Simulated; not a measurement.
# Pt(111) with 4 layers of random Pt-V, 2x2: scattering by chemical disorder

Aim: the residual resistivity of a random alloy, from Pt(111) with 4 layers of random Pt-V, 2x2 and longer regions.

Calculated with an electronic-structure code; plane-wave DFT, PBE, PAW files; ballistic transport by layer matching (Landauer), zero bias; PAW set soft_1.

Most raw output is cut from this account.

## 1. The starting structure

The cell holds 40 atoms: 36 Pt and 4 V. Its edges and angles: a = 5.546 Å, b = 5.546 Å, c = 22.699 Å, α = 93.5°, β = 86.5°, γ = 120.0°. It derives from Pt. Regions: lead, 24 atoms (24 Pt); scattering region, 16 atoms (4 V and 12 Pt). The structure is stacked along c, and the current runs across the ab planes.

## 2. With 4 alloy layers

In 4 layers a share of 0.25 of the sites is given to V at random. The layers about the cell's end stay perfect and serve as the lead. Disorder leaves little or no symmetry, which makes such runs dear. Energies from -0.05 to 0.05 eV in steps of 0.05 eV are too few for the program's thermal sum, so it prints no conductance; for a metal the transmission near the Fermi level serves, at a fraction of the cost.

input.yaml reads:

```yaml
crystal:
  lattice:
    - [5.5462627489, 0.0, 0.0]
    - [-2.7731313745, 4.8032044366, 0.0]
    - [1.3865656872, -0.8005340728, 22.6425228571]
  atoms:
    - { symbol: Pt, position: [0.9916666667, 0.0083333333, 0.05] }
    - { symbol: Pt, position: [0.9916666667, 0.5083333333, 0.05] }
    - { symbol: Pt, position: [0.4916666667, 0.0083333333, 0.05] }
    - { symbol: Pt, position: [0.4916666667, 0.5083333333, 0.05] }
    - { symbol: Pt, position: [0.1416666667, 0.3583333333, 0.15] }
    - { symbol: Pt, position: [0.1416666667, 0.8583333333, 0.15] }
    - { symbol: Pt, position: [0.6416666667, 0.3583333333, 0.15] }
    - { symbol: Pt, position: [0.6416666667, 0.8583333333, 0.15] }
[... 28 atom lines left out ...]
    - { symbol: Pt, position: [0.8416666667, 0.1583333333, 0.95] }
    - { symbol: Pt, position: [0.8416666667, 0.6583333333, 0.95] }
    - { symbol: Pt, position: [0.3416666667, 0.1583333333, 0.95] }
    - { symbol: Pt, position: [0.3416666667, 0.6583333333, 0.95] }
kpoints:
  mp_grid: { grid: [5, 5, 1] }
hamiltonian:
  xc: pbe
  pseudopotentials: { kind: paw, paw: { folder: soft_1 } }
scf:
  occupations: { method: fermi_dirac, width: 0.1 }
output:
  transmission:
    leads: [[0, 4]]
    kmesh: [10, 10]
    e_range: [-0.05, 0.05]
    de: 0.05
  write_potential: true
  write_density: true
  volumetric_format: npy
```

On the command line:

```bash
> dft run input.yaml --threads 4 --pin off --max-ram 15360MiB --backend cpu --events-out ev --progress --plain --runs-dir out
```

Run time: 5.9 min. Hardware: 4 threads of Intel Xeon Platinum 8375C at 2.90GHz (Ice Lake), shared host; peak memory 5.1 GiB; 21 min of CPU time.

This run has no spin polarisation, although V can carry a moment.

Numbers from this step:

```yaml
free_energy: -462545.8235 eV
energy_at_zero_smearing: -462544.8689 eV
fermi_energy: 22.66 eV
cell_area: 26.64 Å²
transmission_per_spin_nearest_the_fermi_level: 1.803
open_channels_per_spin_nearest_the_fermi_level: 6.79
step_of_the_lead_s_potential: 39.7 meV
```

Per spin. Transmission, zone mean against energy, zero at the Fermi level:

| energy (eV) | transmission, zone mean |
| --- | --- |
| -0.0500 | 1.90 |
| 0.0000 | 1.80 |
| 0.0500 | 1.76 |

Per spin. Open channels, zone mean, lead against energy, zero at the Fermi level:

| energy (eV) | open channels, zone mean, lead |
| --- | --- |
| -0.0500 | 7.34 |
| 0.0000 | 6.79 |
| 0.0500 | 6.43 |

Transmission over k1 and k2. At 0.0000 eV from the Fermi level.

Values, 10 rows by 10 columns:
```
2.48 2.15 1.51 1.59 1.31 2.38 2.27 1.22 0.67 0.85
1.20 1.51 2.15 2.11 2.06 2.14 1.49 0.93 0.68 0.67
1.53 1.59 2.11 2.77 2.08 2.68 2.17 1.16 0.93 1.22
2.03 1.31 2.06 2.08 2.16 2.43 1.67 2.17 1.49 2.27
2.14 2.38 2.14 2.68 2.43 2.54 2.43 2.68 2.14 2.38
2.03 2.27 1.49 2.17 1.67 2.43 2.16 2.08 2.06 1.31
1.53 1.22 0.93 1.16 2.17 2.68 2.08 2.77 2.11 1.59
1.20 0.67 0.68 0.93 1.49 2.14 2.06 2.11 2.15 1.51
2.48 0.85 0.67 1.22 2.27 2.38 1.31 1.59 1.51 2.15
1.24 2.48 1.20 1.53 2.03 2.14 2.03 1.53 1.20 2.48
```
Columns: k1 (b1) from -0.5 to 0.4; rows upwards: k2 (b2) from -0.5 to 0.4.

Open channels over k1 and k2. At 0.0000 eV from the Fermi level.

Ten even steps from '_' (3.0) to '@' (10.0):
```
@@##++==++##@@..__..
==++##====##++==____
======%%..%%======..
@@++==..%%%%..==++@@
==####%%%%++%%%%####
@@@@++==..%%%%..==++
==..======%%..%%====
==____==++##====##++
@@..__..@@##++==++##
==@@====@@==@@====@@
```
Columns: k1 (b1) from -0.5 to 0.4; rows upwards: k2 (b2) from -0.5 to 0.4.

Over the solved energies the transmission per spin lies between 1.76 and 1.90, out of 6.85 channels of the lead on average (up to 7.34). The log calls the step of a lead's potential too much.

## 3. With 8 alloy layers

In 8 layers a share of 0.25 of the sites is given to V at random. A fresh draw is used; the growth of the resistance with length is what counts.

System of this step: Pt(111) with 8 layers of random Pt-V, 2x2. The cell holds 56 atoms: 48 Pt and 8 V. Cell: a = 5.546 Å, b = 5.546 Å, c = 31.740 Å, α = 87.5°, β = 92.5°, γ = 120.0°. It derives from Pt. Regions: lead, 24 atoms (24 Pt); scattering region, 32 atoms (24 Pt and 8 V). The structure is stacked along c, and the current runs across the ab planes.

input.yaml reads:

```yaml
crystal:
  lattice:
    - [5.5462627489, 0.0, 0.0]
    - [-2.7731313745, 4.8032044366, 0.0]
    - [-1.3865656872, 0.8005340728, 31.6995319999]
  atoms:
    - { symbol: Pt, position: [0.005952381, 0.994047619, 0.0357142857] }
    - { symbol: Pt, position: [0.005952381, 0.494047619, 0.0357142857] }
    - { symbol: Pt, position: [0.505952381, 0.994047619, 0.0357142857] }
    - { symbol: Pt, position: [0.505952381, 0.494047619, 0.0357142857] }
    - { symbol: Pt, position: [0.1845238095, 0.3154761905, 0.1071428571] }
    - { symbol: Pt, position: [0.1845238095, 0.8154761905, 0.1071428571] }
    - { symbol: Pt, position: [0.6845238095, 0.3154761905, 0.1071428571] }
    - { symbol: Pt, position: [0.6845238095, 0.8154761905, 0.1071428571] }
[... 44 atom lines left out ...]
    - { symbol: Pt, position: [0.3273809524, 0.1726190476, 0.9642857143] }
    - { symbol: Pt, position: [0.3273809524, 0.6726190476, 0.9642857143] }
    - { symbol: Pt, position: [0.8273809524, 0.1726190476, 0.9642857143] }
    - { symbol: Pt, position: [0.8273809524, 0.6726190476, 0.9642857143] }
kpoints:
  mp_grid: { grid: [5, 5, 1] }
hamiltonian:
  xc: pbe
  pseudopotentials: { kind: paw, paw: { folder: soft_1 } }
scf:
  occupations: { method: fermi_dirac, width: 0.1 }
output:
  transmission:
    leads: [[0, 4]]
    kmesh: [10, 10]
    e_range: [-0.05, 0.05]
    de: 0.05
  write_potential: true
  write_density: true
  volumetric_format: npy
```

The job ended after 16 min (4 threads; peak memory 9.5 GiB).

This step gave:

* free energy: -624495.4180 eV
* energy at zero smearing: -624494.0917 eV
* Fermi energy: 22.29 eV
* transmission per spin nearest the Fermi level: 1.371
* open channels per spin nearest the Fermi level: 6.89
* step of the lead's potential: 24.8 meV

Per spin. Transmission, zone mean against energy, zero at the Fermi level:

| energy (eV) | transmission, zone mean |
| --- | --- |
| -0.0500 | 1.42 |
| 0.0000 | 1.37 |
| 0.0500 | 1.42 |

Over the solved energies the transmission per spin lies between 1.37 and 1.42, out of 6.73 channels of the lead on average (up to 7.04).

## 4. With 12 alloy layers

In 12 layers a share of 0.25 of the sites is given to V at random. A fresh draw is used; the growth of the resistance with length is what counts.

System of this step: Pt(111) with 12 layers of random Pt-V, 2x2. The cell holds 72 atoms: 60 Pt and 12 V. Cell: a = 5.546 Å, b = 5.546 Å, c = 40.757 Å, α = 90.0°, β = 90.0°, γ = 120.0°. It derives from Pt. Regions: lead, 24 atoms (24 Pt); scattering region, 48 atoms (36 Pt and 12 V). The structure is stacked along c, and the current runs across the ab planes.

input.yaml reads:

```yaml
crystal:
  lattice:
    - [5.5462627489, 0.0, 0.0]
    - [-2.7731313745, 4.8032044366, 0.0]
    - [0.0, 0.0, 40.7565411427]
  atoms:
    - { symbol: Pt, position: [0.0, 0.0, 0.0277777778] }
    - { symbol: Pt, position: [0.0, 0.5, 0.0277777778] }
    - { symbol: Pt, position: [0.5, 0.0, 0.0277777778] }
    - { symbol: Pt, position: [0.5, 0.5, 0.0277777778] }
    - { symbol: Pt, position: [0.1666666667, 0.3333333333, 0.0833333333] }
    - { symbol: Pt, position: [0.1666666667, 0.8333333333, 0.0833333333] }
    - { symbol: Pt, position: [0.6666666667, 0.3333333333, 0.0833333333] }
    - { symbol: Pt, position: [0.6666666667, 0.8333333333, 0.0833333333] }
[... 60 atom lines left out ...]
    - { symbol: Pt, position: [0.3333333333, 0.1666666667, 0.9722222222] }
    - { symbol: Pt, position: [0.3333333333, 0.6666666667, 0.9722222222] }
    - { symbol: Pt, position: [0.8333333333, 0.1666666667, 0.9722222222] }
    - { symbol: Pt, position: [0.8333333333, 0.6666666667, 0.9722222222] }
kpoints:
  mp_grid: { grid: [5, 5, 1] }
hamiltonian:
  xc: pbe
  pseudopotentials: { kind: paw, paw: { folder: soft_1 } }
scf:
  occupations: { method: fermi_dirac, width: 0.1 }
output:
  transmission:
    leads: [[0, 4]]
    kmesh: [10, 10]
    e_range: [-0.05, 0.05]
    de: 0.05
  write_potential: true
  write_density: true
  volumetric_format: npy
```

Wall time 29 min (4 threads); peak memory 8.3 GiB.

This step gave:

```yaml
free_energy: -786447.0683 eV
energy_at_zero_smearing: -786445.3828 eV
fermi_energy: 22.11 eV
transmission_per_spin_nearest_the_fermi_level: 1.221
step_of_the_lead_s_potential: 14.1 meV
```

Per spin. Table of transmission, zone mean by energy, zero at the Fermi level:

| energy (eV) | transmission, zone mean |
| --- | --- |
| -0.0500 | 1.19 |
| 0.0000 | 1.22 |
| 0.0500 | 1.15 |

Over the solved energies the transmission per spin lies between 1.15 and 1.22, out of 6.71 channels of the lead on average (up to 7.04).

## 5. Resistance against length

This step: plane-wave DFT, PBE, PAW files; ballistic transport by layer matching (Landauer), zero bias; residual resistivity from the slope of the area resistance, atoms on the host's lattice; PAW set soft_1.

This step gave:

```
resistivity           : 54.92 µΩ cm
intercept             : 0.9087 fΩ m²
scatter about the fit : 0.02465 fΩ m²
```

Resistance, by row:

| run | length (Å) | T | channels N | RA (fΩ m²) |
| --- | --- | --- | --- | --- |
| n4 | 9.057 | 1.819 | 6.853 | 1.389 |
| n8 | 18.11 | 1.404 | 6.733 | 1.938 |
| n12 | 27.17 | 1.187 | 6.713 | 2.384 |

Area resistance against length of the alloy:

| length of the alloy (Å) | area resistance (fΩ m²) |
| --- | --- |
| 9.06 | 1.39 |
| 18.11 | 1.94 |
| 27.17 | 2.38 |

The area resistance goes from 1.4 to 2.4 fΩ m² between 9.1 and 27.2 Å, a slope of 55 µΩ cm.

By hand from the end points: (2.384 − 1.389) fΩ m² / (27.17 − 9.06) Å = 55 µΩ cm, since 1 fΩ m² per Å is 1000 µΩ cm.

## 6. Outcome

- resistivity from the slope: 54.9 µΩ cm
- area resistance over 9.06 Å: 1.39 fΩ m²
- area resistance over 18.1 Å: 1.94 fΩ m²
- area resistance over 27.2 Å: 2.38 fΩ m²

In words: The slope gives 55 µΩ cm. The points scatter by 0.025 fΩ m² about the line, with one random draw a length in a 2x2 cell, so the slope is a rough value. The lead's own channel count moves between the runs (6.85, 6.73 and 6.71), which shifts RA and the slope too. Read with a model of isotropic scattering on a spherical Fermi surface and the lead's 2.0×10¹⁵ S/m², this slope means a mean free path near 6.9 Å; over these lengths the model's slope is within 3 % of its bulk resistivity. The atoms sit on the host's lattice, so scattering by size misfit is left out. Spin-orbit coupling is left out, which matters for Pt. A lead's potential steps by up to 40 meV from period to period, which the log calls too much, so longer leads could move the result.

[Logs are printed without paths, hosts, clocks, repeated set-up lines and the standing remarks that a program may print on its own settings, such as how far it seeks lower states.]

[Hosts, paths, dates, database ids (printed as entryN), source tags and the programs' standing remarks are cut or masked in the printed files.]
